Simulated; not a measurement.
## What other settings do to the phonons of CaI2 monolayer (1T)

Aim: a phonon run on CaI2 monolayer (1T) at the usual settings, then tests of other inputs against it.

Calculated with an electronic-structure code; DFT PBEsol, scalar-relativistic, plane waves, PAW.

**1. The starting structure**

The cell holds 3 atoms: 1 Ca and 2 I. Cell: a = 4.435 Å, b = 4.435 Å, c = 30.400 Å, α = 90.0°, β = 90.0°, γ = 120.0°. Vacuum lies along c.

**2. Linear response at the zone centre**

The cell comes from relaxations at this level that are not shown. The zone centre comes first: it holds the modes that light can see, as far as symmetry allows. The response to a homogeneous field gives the Born charges and the dielectric tensor, and its change with displacement the Raman tensors.

File input.yaml:

```yaml
crystal:
  lattice:
    - [4.434668612, 0.0, 0.0]
    - [-2.217334306, 3.8405356754, 0.0]
    - [0.0, 0.0, 30.4]
  atoms:
    - { symbol: Ca, position: [0.0, 0.0, 0.3289473684] }
    - { symbol: I, position: [0.3333333333, 0.6666666667, 0.3868428202] }
    - { symbol: I, position: [0.6666666667, 0.3333333333, 0.2710519166] }
  periodic: [true, true, false]
kpoints:
  mp_grid: { grid: [6, 6, 1] }
hamiltonian:
  xc: pbesol
scf:
  occupations: { method: fixed }
output:
  eigenvalues: true
phonons:
  method: dfpt
  dielectric: true
  raman: true
```

Started as:

```sh
$ dft run input.yaml --threads 8 --pin off --max-ram 14336MiB --backend cpu --events-out ev --progress --plain --runs-dir out
```

Numbers of over 12 decimals in the logs are rounded to 6 here.

The program printed:

```text
Warning: phonons.dielectric: true without phonons.rigid_motions: the static dielectric tensor ε⁰ will be withheld (ε∞, Z* and the rows of modes are given); for a crystal or a slab, whose only rigid motions are the translations, set phonons.rigid_motions: translations
Warning: crystal.symmetry: narrowed to the stabiliser of the run's FFT grids — unitary ops 12 → 6. A phonons.method: dfpt run fills in the rows of the dynamical matrix that it does not solve by its symmetry operations, which is exact only for operations that map its FFT grids onto themselves: filled in by any other, the frequencies could depend on the order in which like atoms are typed, or, by more than the grids' own error, on where the crystal sits among the grids' points. Excluded: 6 operations. The run can therefore solve more perturbations, solve them on more k-points, or both, and cost more. [rest of the remark cut]
Engine: dft, aarch64-unknown-linux-gnu
Pseudopotentials: kind: paw
Pseudopotential: Ca, paw, valence charge 10, recommended cutoff 420 eV (normal), Ca.paw
Pseudopotential: I, paw, valence charge 17, recommended cutoff 420 eV (normal), I.paw
Functional definition: PBEsol
  exchange = pbesol_x
  correlation = pbesol_c
Crystal: 3 atoms, lattice volume = 517.758 Å³
Basis set: ecut = 420 eV, 10199 PW (Γ), exchange–correlation on 60×60×432 points (8 copies of the dense FFT grid, shifted against one another)
Bands: 27, of which v1, the nominal top of the filled ones, is band 22 counted from 1 (21 counted from 0)
Symmetry: 12 space group operations
k-points: 13 of 36 (irreducible under 2 space group operations, time reversal used)
Non-local potential: Ca, projectors of the file, l = 0: 3, l = 1: 2, l = 2: 2
Non-local potential: I, projectors of the file, l = 0: 2, l = 1: 2, l = 2: 2, l = 3: 2
PAW form: soft (Blöchl's): semilocal exchange-correlation on the pseudo side does not see the compensation charge
PAW frozen core: Ca, regenerated for the run's functional, and the local potential with it (the file was generated under x = pbe(κ = 0.804, μ = 0.219515), c = pbe(β = 0.066725))
PAW frozen core: I, regenerated for the run's functional, and the local potential with it (the file was generated under x = pbe(κ = 0.804, μ = 0.219515), c = pbe(β = 0.066725))
PAW one-centre angular grid: Ca, 110 points (default); XC on 64 Gauss nodes
PAW one-centre angular grid: I, 590 points (default); XC on 64 Gauss nodes
Initial density: superposition of atomic densities (neutral atoms: chi_scale 0, normalization atom), corrected by the library's trained network
Initial wavefunctions: pseudopotential atomic-orbital guess
Functional: x = pbesol(κ = 0.804, μ = 0.123457), c = pbesol(β = 0.046)
SCF iter   1: F=—  HF=-16663.169099 eV  |F-HF|=—  |Δ(HF+E_count)|=         —  Δρ=1.01e-3  dr2=6.49e-3  ethr=1.77e-3  ⟨swp⟩=10.5  Hψ=2333  notcnv=0  defer=41
preconditioner: auto → Resta (q_TF=auto, 1.809 Å⁻¹)  ε∞=1.5  [insulator: Δε(μ)=3.723 eV  Ē_g=9.239 eV  n_scr=58 (ndim 8)  ℏωp=6.5 eV  f_vac=0.758  ε∞_Penn≈1.5  vacuum switching on, ρ_ref=6.2e-3 e/Å³]
SCF iter   2: F=—  HF=-16663.168129 eV  |F-HF|=—  |Δ(HF+E_count)|=   9.70e-4  Δρ=4.90e-4  dr2=8.87e-4  ethr=1.47e-5  ⟨swp⟩=6.5  Hψ=938  notcnv=0  defer=41
SCF iter   3: F=—  HF=-16663.168625 eV  |F-HF|=—  |Δ(HF+E_count)|=   4.97e-4  Δρ=1.42e-4  dr2=1.15e-4  ethr=2.02e-6  ⟨swp⟩=3.7  Hψ=797  notcnv=0  defer=38
SCF iter   4: F=—  HF=-16663.168672 eV  |F-HF|=—  |Δ(HF+E_count)|=   4.68e-5  Δρ=4.91e-5  dr2=1.47e-5  ethr=2.61e-7  ⟨swp⟩=3.5  Hψ=713  notcnv=0  defer=38
SCF iter   5: F=—  HF=-16663.168682 eV  |F-HF|=—  |Δ(HF+E_count)|=   9.52e-6  Δρ=1.12e-5  dr2=2.05e-6  ethr=3.34e-8  ⟨swp⟩=4.0  Hψ=726  notcnv=0  defer=37
SCF iter   6: F=—  HF=-16663.168817 eV  |F-HF|=—  |Δ(HF+E_count)|=   1.35e-4  Δρ=2.35e-6  dr2=3.42e-8  ethr=4.65e-9  ⟨swp⟩=2.9  Hψ=506  notcnv=0  defer=37
SCF iter   7: F=—  HF=-16663.168817 eV  |F-HF|=—  |Δ(HF+E_count)|=   5.26e-8  Δρ=6.48e-7  dr2=5.30e-9  ethr=7.77e-11  ⟨swp⟩=3.9  Hψ=733  notcnv=0  defer=37
SCF iter   8: F=—  HF=-16663.168817 eV  |F-HF|=—  |Δ(HF+E_count)|=   2.49e-9  Δρ=1.30e-7  dr2=1.40e-10  ethr=1.21e-11  ⟨swp⟩=2.9  Hψ=523  notcnv=0  defer=37
SCF iter   9: F=-16663.168817 eV  HF=-16663.168817 eV  |F-HF|=1.38e-10  |Δ(HF+E_count)|=  1.53e-10  Δρ=1.98e-8  dr2=1.75e-12  ethr=1.00e-12  ⟨swp⟩=32.4  Hψ=4122  notcnv=0
SCF 1 converged in 9 iterations: F = -16663.168817 eV  dr2 = 1.75e-12
  greatest PAW one-centre occupation: 0.999 electrons in one spin orbital (limit 2), on the I atom at site 2 (counted from 0), in its partial waves of l = 2
DFPT response loops at Γ: preconditioner auto → none (the input reference at scf.mixing.eps_inf says where Resta's filter doesn't serve); β = 0.50; Broyden in place of MSR1
── the response to a field inside a basis, on 8×8×1 k-points: an SCF that follows is theirs, and a resumed run solves both again ──
Bands: 23, of which v1, the nominal top of the filled ones, is band 22 counted from 1 (21 counted from 0)
k-points: 20 of 64 (irreducible under 2 space group operations, time reversal used)
Initial density: handed on by an earlier stage of this run
Initial wavefunctions: pseudopotential atomic-orbital guess (no wavefunctions were taken with the density)
Eigensolver: Dense (20 Hₖ)
SCF iter   1: F=—  HF=-16663.161926 eV  |F-HF|=—  |Δ(HF+E_count)|=         —  Δρ=3.57e-5  dr2=1.52e-6  ethr=1.00e-1
preconditioner: auto → Resta (q_TF=auto, 1.809 Å⁻¹)  ε∞=1.7  [insulator: Δε(μ)=3.799 eV  Ē_g=7.808 eV  n_scr=58 (ndim 8)  ℏωp=6.5 eV  f_vac=0.758  ε∞_Penn≈1.7  vacuum switching on, ρ_ref=4.4e-3 e/Å³]
SCF iter   2: F=—  HF=-16663.161930 eV  |F-HF|=—  |Δ(HF+E_count)|=   3.50e-6  Δρ=1.82e-5  dr2=4.03e-7  ethr=3.45e-9
SCF iter   3: F=—  HF=-16663.161931 eV  |F-HF|=—  |Δ(HF+E_count)|=   1.40e-6  Δρ=1.27e-6  dr2=1.47e-8  ethr=9.15e-10
SCF iter   4: F=—  HF=-16663.161931 eV  |F-HF|=—  |Δ(HF+E_count)|=   5.96e-9  Δρ=4.86e-7  dr2=3.16e-9  ethr=3.35e-11
SCF iter   5: F=—  HF=-16663.161931 eV  |F-HF|=—  |Δ(HF+E_count)|=  1.67e-10  Δρ=1.55e-7  dr2=1.07e-10  ethr=7.18e-12
SCF iter   6: F=-16663.161931 eV  HF=-16663.161931 eV  |F-HF|=8.00e-11  |Δ(HF+E_count)|=  1.60e-10  Δρ=3.41e-8  dr2=5.81e-12  ethr=1.00e-12
SCF 1 converged in 6 iterations: F = -16663.161931 eV  dr2 = 5.81e-12
DFPT response loops at Γ: mixed as the last ones told, above
DFPT response loops at Γ: mixed as the last ones told, above
SCF converged after 9 iterations
Free energy (F): -16663.168817 eV
Harris-Foulkes:  -16663.168817 eV  (|F-HF|=1.38e-10)
Internal energy: -16663.168817 eV  (E = F + TS)
E sigma→0 (E₀):  -16663.168817 eV
Fermi energy:    -6.666230 eV
--- Per-component energies (eV) ---
  E_band       = -1415.089847
  E_kinetic    = 656.039255
  E_local      = -63753.778635  (includes V_loc(G=0)·N_el)
  E_nonlocal   = -112.160932
  E_hartree    = 31561.324543
  E_xc         = -389.907726
  E_vxc        = -426.814189  (∫ρ·V_xc dr)
  E_paw        = -10311.146167  (= ΣΔE_a)
  E_vpaw       = -901.024532  (= ΣTr[D̂ρ^β])
  E_aug_tail   = 0.000010  (compensation charges beyond the density's cutoff)
  E_ewald      = 25685.517758
  E_core_change = 0.943078  (= ΣΔE_core)
  E_smearing   = -0.000000  (= −TS)
  E_closure    = 0.000000  (closes the sum)
  Σ components = -16663.168817   (vs F -16663.168817, Δ=0.00e0)
--- Band table (eV; the first three rows and the last of 13) ---
  k-point 0: bands = [... 18 lower, -7.3488, -7.0937, -6.6662, -6.6662, -2.1659, -2.0480, -2.0480, -1.6720, ... 1 higher]
  k-point 1: bands = [... 18 lower, -7.3769, -7.3035, -6.9438, -6.8457, -2.3472, -1.7596, -1.7119 (-1.7119°), -1.3609, ... 1 higher]
  k-point 2: bands = [... 18 lower, -7.8049, -7.4202, -7.1698, -7.1321, -2.7554, -1.3621, -1.2438, -0.8762, ... 1 higher]
  k-point 12: bands = [... 18 lower, -7.8263, -7.5976, -7.5300, -7.2970, -2.4110, -1.5355, -1.1152, -0.7497, ... 1 higher]
  ° read free of the cell's end (the report's vacuum.weakly_bound_levels)
--- Phonons (Γ-DFPT): 6 representative perturbations + reference, on 13 of 36 k-points (Σ response iterations 25) ---
  ASR residual: 4.508e-5 → 0.000e0 eV/Å²; symmetrization residual: 3.010e-5 eV/Å²
  The last average, over the group as it would stand without the narrowing to the FFT grids, took up to 4.488e-6 eV/Å² of the zone centre's force constants
  ASR residual per site (eV/Å²): 4.51e-5 3.46e-5 4.34e-5
  Γ frequencies (cm⁻¹): 0.00 0.00 0.00 67.63 67.63 88.17 156.87 156.87 224.86
  ε∞ (high-frequency dielectric tensor):
        1.672400     0.000000     0.000000
        0.000000     1.672400    -0.000000
        0.000000    -0.000000     1.168704
  α∞ (the layer's polarisability for a field applied outside it; Å, Gaussian; ε∞ is over the cell's 30.400 Å):
        1.626639     0.000000     0.000000
        0.000000     1.626639    -0.000000
        0.000000    -0.000000     0.408120
  ε⁰ (static dielectric tensor): not given — the deck does not say what the cell's rigid motions are, and on a molecule in a box or a wire the rigid rotations would enter the sum over the modes at Γ. For a crystal or a slab, whose only rigid motions are the translations, set phonons.rigid_motions: translations.
  Born effective charges Z* (e; rows j = field, columns β = displacement):
    site 0:
         2.44404    0.00000    0.00000
         0.00000    2.44404   -0.00000
        -0.00000   -0.00000    0.42876
    site 1:
        -1.22202   -0.00000   -0.00000
         0.00000   -1.22202    0.00000
        -0.00000    0.00000   -0.21438
    site 2:
        -1.22202    0.00000    0.00000
        -0.00000   -1.22202    0.00000
         0.00000    0.00000   -0.21438
  Z* charge neutrality: 6.650e-4 e pre-enforcement
  solved inside a basis spanned on kpoints, on 8×8×1 k-points: ε∞ is read to err by 3.0e-3, Z* by 1.8e-2 e (field_mesh: kpoints solves on kpoints); Z* is corrected for what the basis lacks
  Raman tensors (in the event stream and the table raman_tensors.tsv): an entry may err by 1.5e-1 Å², one of the second-order susceptibility by 5.5e-21 pm/V (basis, points and sum rule); their sum over the sites missed zero by 4.441e-16 Å² ahead of its enforcement
  optical modes at Γ without the LO–TO term, one row a degenerate level:
      ω (cm⁻¹)  modes    IR ((D/Å)²/amu)  static Raman (Å⁴/amu)  depolarisation
         67.63      2             0.0000                 1.2307           0.750
         88.17      1             0.0000                 1.4314           0.010
        156.87      2             7.9630                 0.0000               —
        224.86      1             0.1225                 0.0000               —
```

It took 2.9 min on 8 threads of Arm Neoverse V1, shared host; peak memory 2.8 GiB.

In the SCF lines HF is the Harris–Foulkes energy and dr2 the Hartree energy of the density residual, in eV; the loop may stop once dr2 is under the threshold and the program's other checks hold. Hψ counts applications of the Hamiltonian.

Numbers from this step:

```
gap on the k-mesh                                       : 3.747 eV
sum-rule residual before enforcement                    : 4.51e-5 eV/Å²
miss of the charge sum rule                             : 6.65e-4 e
estimated error of the dielectric tensor                : 0.002990
estimated error of the Born charges                     : 0.01831 e
point group                                             : -3m
area per atom                                           : 5.677 Å²
highest optical mode at the zone centre (no LO-TO term) : 224.9 cm⁻¹
lowest optical zone-centre mode                         : 67.63 cm⁻¹
largest Born charge (third of the trace)                : 1.772 e
```

Without the LO-TO term. Patterns of degenerate modes are one choice out of their space. The modes at Γ (shares of kinetic energy by element, %):

| mode | frequency (cm⁻¹) | symmetry | Ca % | I % |
| --- | --- | --- | --- | --- |
| 1 | 0.0 | acoustic | 14 | 86 |
| 2 | 0.0 | acoustic | 14 | 86 |
| 3 | 0.0 | acoustic | 14 | 86 |
| 4 | 67.6 | Eg | 0 | 100 |
| 5 | 67.6 | Eg | 0 | 100 |
| 6 | 88.2 | A1g | 0 | 100 |
| 7 | 156.9 | Eu | 86 | 14 |
| 8 | 156.9 | Eu | 86 | 14 |
| 9 | 224.9 | A2u | 86 | 14 |

Displacements in mode 5 (67.6 cm⁻¹), the largest set to 1:
```
Ca1  0.00  0.00  0.00
I2   0.54  1.00  0.00
I3  -0.54 -1.00  0.00
```

Displacements in mode 6 (88.2 cm⁻¹), the largest set to 1:
```
Ca1  0.00  0.00  0.00
I2   0.00  0.00  1.00
I3   0.00  0.00 -1.00
```

Before it was imposed, the acoustic sum rule was missed by 4.5e-5 eV/Å² and the charge sum rule by 6.7e-4 e. Small misses are needed for a sound result but don't prove that mesh and cutoff are converged. The lowest optical mode is real, 67.6 cm⁻¹.

**3. Response at finite wavevector**

Stability and thermal properties need the whole zone. Linear response on a 3×3×1 q mesh gives force constants as far as a supercell of that size would, and the tensors from the zone-centre run are typed in so that the long-range dipole term is interpolated apart.

input.yaml, the sections that differ from step 2:

```yaml
phonons:
  method: dfpt
  qmesh: [3, 3, 1]
  temperatures: { t_max: 1000, t_step: 50 }
  qpath:
    path:
      - [0.0, 0.0, 0.0]
      - [0.5, 0.0, 0.0]
      - [0.33333333, 0.33333333, 0.0]
      - [0.0, 0.0, 0.0]
    npoints: 10
  isolated: true
  non_analytic_term:
    high_frequency_dielectric_tensor: [[1.6724, 0.0, 0.0], [0.0, 1.6724, 0.0], [0.0, 0.0, 1.1687]]
    born_effective_charges:
      - { species: Ca, tensor: [[2.444, 0.0, 0.0], [0.0, 2.444, 0.0], [0.0, 0.0, 0.4288]] }
      - { species: I, tensor: [[-1.222, 0.0, 0.0], [0.0, -1.222, 0.0], [0.0, 0.0, -0.2144]] }
      - { species: I, tensor: [[-1.222, 0.0, 0.0], [0.0, -1.222, 0.0], [0.0, 0.0, -0.2144]] }
    source: "zone-centre run at this cell"
# crystal, kpoints, hamiltonian, scf, output: as in step 2
```

The program printed:

```text
Warning: phonons: the dynamical matrix that this run interpolates holds no multipole term above the dipole-dipole one, and a site of this crystal is no centre of inversion, so its interpolated transverse optical and acoustic branches and sound speeds can stay off near Gamma, and the density of states and the thermodynamics with them. What a run solves at a wave vector of phonons.qpoints, Gamma apart, where the deck admits one, is free of this, and under fd what a larger phonons.supercell samples
[...]
Crystal: 3 atoms, lattice volume = 517.758 Å³
Basis set: ecut = 420 eV, 10199 PW (Γ), exchange–correlation on 60×60×432 points (8 copies of the dense FFT grid, shifted against one another)
Bands: 27, of which v1, the nominal top of the filled ones, is band 22 counted from 1 (21 counted from 0)
Symmetry: 12 space group operations
k-points: 7 of 36 (irreducible under 6 space group operations, time reversal used)
[...]
SCF iter   1: F=—  HF=-16663.169146 eV  |F-HF|=—  |Δ(HF+E_count)|=         —  Δρ=1.02e-3  dr2=6.67e-3  ethr=1.77e-3  ⟨swp⟩=10.1  Hψ=1209  notcnv=0  defer=20
[...]
SCF iter   9: F=-16663.168817 eV  HF=-16663.168817 eV  |F-HF|=3.64e-11  |Δ(HF+E_count)|=  1.60e-10  Δρ=1.55e-8  dr2=1.09e-12  ethr=1.00e-12  ⟨swp⟩=32.7  Hψ=2120  notcnv=0
SCF 1 converged in 9 iterations: F = -16663.168817 eV  dr2 = 1.09e-12
[...]
NSCF: frozen V_eff on 7 k-points
[...]
DFPT response loops at q = (0, 0, 0) (fractional): preconditioner auto → none (the input reference at scf.mixing.eps_inf says where Resta's filter doesn't serve); β = 0.50; Broyden in place of MSR1
[...]
SCF converged after 9 iterations
Free energy (F): -16663.168817 eV
[...]
Internal energy: -16663.168817 eV  (E = F + TS)
E sigma→0 (E₀):  -16663.168817 eV
Fermi energy:    -6.666230 eV
[...]
--- Band table (eV; the first three rows and the last of 7) ---
  k-point 0: bands = [... 18 lower, -7.3488, -7.0937, -6.6662, -6.6662, -2.1659, -2.0480, -2.0480, -1.6720, ... 1 higher]
  k-point 1: bands = [... 18 lower, -7.3769, -7.3035, -6.9438, -6.8457, -2.3472, -1.7596, -1.7119 (-1.7119°), -1.3609, ... 1 higher]
  k-point 2: bands = [... 18 lower, -7.8049, -7.4202, -7.1698, -7.1321, -2.7554, -1.3621, -1.2438, -0.8762, ... 1 higher]
  k-point 6: bands = [... 18 lower, -8.3914, -7.8115, -7.4461, -7.4461, -1.7431, -1.5606, -1.5606, -0.5858, ... 1 higher]
  ° read free of the cell's end (the report's vacuum.weakly_bound_levels)
--- Phonons (Γ-DFPT): 6 representative perturbations + reference (Σ response iterations 25) ---
  ASR residual: 6.406e-5 → 0.000e0 eV/Å²; symmetrization residual: 2.496e-5 eV/Å²
[...]
ASR residual per site (eV/Å²): 6.41e-5 2.15e-5 2.46e-5
  Γ frequencies (cm⁻¹): 0.00 0.00 0.00 67.63 67.63 88.17 156.87 156.87 224.86
--- Phonons (arbitrary-q DFPT): 3 irreducible q on the 3×3×1 mesh ---
  q = [0.0000, 0.0000, 0.0000] (star 1, of the zone-centre solve; hermiticity 7.76e-6, symmetrization 2.50e-11, taken by the last average 4.25e-7): -0.00 -0.00 0.00 67.63 67.63 88.17 156.87 156.87 224.86
  q = [0.0000, 0.3333, 0.0000] (star 6, 9 solved perturbations on 21 of 36 k-point pairs; hermiticity 9.90e-6, symmetrization 1.28e-9, taken by the last average 1.35e-6): 26.38 37.55 57.71 66.87 79.22 86.19 157.74 166.58 210.48
  q = [0.3333, 0.3333, 0.0000] (star 2, 6 solved perturbations in 93 linear systems a pass and spin channel, the states on 21 of 36 k-point pairs; hermiticity 7.27e-6, symmetrization 1.68e-6, taken by the last average 1.27e-6): 36.35 62.59 62.59 72.00 72.00 83.89 153.40 184.80 184.80
  sum rule: each row above includes the acoustic sum rule's correction from the zone centre's row sums; it moved no ω² by more than (0.66 cm⁻¹)²
  mesh force constants: q→R imaginary residual 0.00e0; ASR residual 6.406e-5 → 0.000e0 eV/Å²; symmetrization residual 8.882e-16 eV/Å²
  interpolated dispersion: 31 rows × 9 modes
  density of states and harmonic sums: on the 18×18×1 q-mesh, interpolated from the force constants of a 3×3×1 supercell (with the dipole–dipole term of supplied tensors)
  largest difference from the sums on the solved wave vectors: F 1.12e-1 eV, S 1.38e-4 and C_V 2.63e-5 eV/K
  zero-point energy: 0.054976 eV/cell   skipped modes (ω ≤ 0): 4, of them read as no rigid motion or as one in doubt: 1 (1.852e-2 modes/cell left out, lowest -1.01 cm⁻¹)   left out of the sums: 3.09e-3 of the cell's modes: C_V's classical limit lies that fraction below 3 k_B per atom; for a crystal, a wire or a layer, F and S can be off by more, and a phonons.interpolated_qmesh denser along its periods is the remedy for the sampling
```

It took 90 s on 8 threads; peak memory 2 GiB; 11 min of CPU time.

Numbers from this step:

```
sum-rule residual before enforcement                    : 6.41e-5 eV/Å²
lowest frequency on the path                            : -1.087 cm⁻¹
highest frequency on the path or at a solved wavevector : 224.9 cm⁻¹
lowest mode on the q mesh (acoustic modes at Γ apart)   : 26.38 cm⁻¹
```

Frequencies (cm⁻¹) solved at each irreducible wavevector; negative means imaginary. Frequencies by wavevector, by row:

| q in reciprocal lattice units | star | mode 1 | mode 2 | mode 3 | mode 4 | mode 5 | mode 6 | mode 7 | mode 8 | mode 9 |
| --- | --- | --- | --- | --- | --- | --- | --- | --- | --- | --- |
| 0 0 0 | 1 | 0 | 0 | 0 | 67.6 | 67.6 | 88.2 | 156.9 | 156.9 | 224.9 |
| 0 0.3333 0 | 6 | 26.4 | 37.5 | 57.7 | 66.9 | 79.2 | 86.2 | 157.7 | 166.6 | 210.5 |
| 0.3333 0.3333 0 | 2 | 36.4 | 62.6 | 62.6 | 72 | 72 | 83.9 | 153.4 | 184.8 | 184.8 |

Symmetry leaves 3 wavevectors to solve. The lowest mode among them, the acoustic zeros apart, lies at q = (0, 0.333, 0) and is real, 26.4 cm⁻¹.

(Continued in part 2 of 2.)

[Logs are printed without paths, hosts, clocks, repeated set-up lines and the standing remarks that a program may print on its own settings, such as how far it seeks lower states.]

[Hosts, paths, dates, database ids (printed as entryN), source tags and the programs' standing remarks are cut or masked in the printed files.]
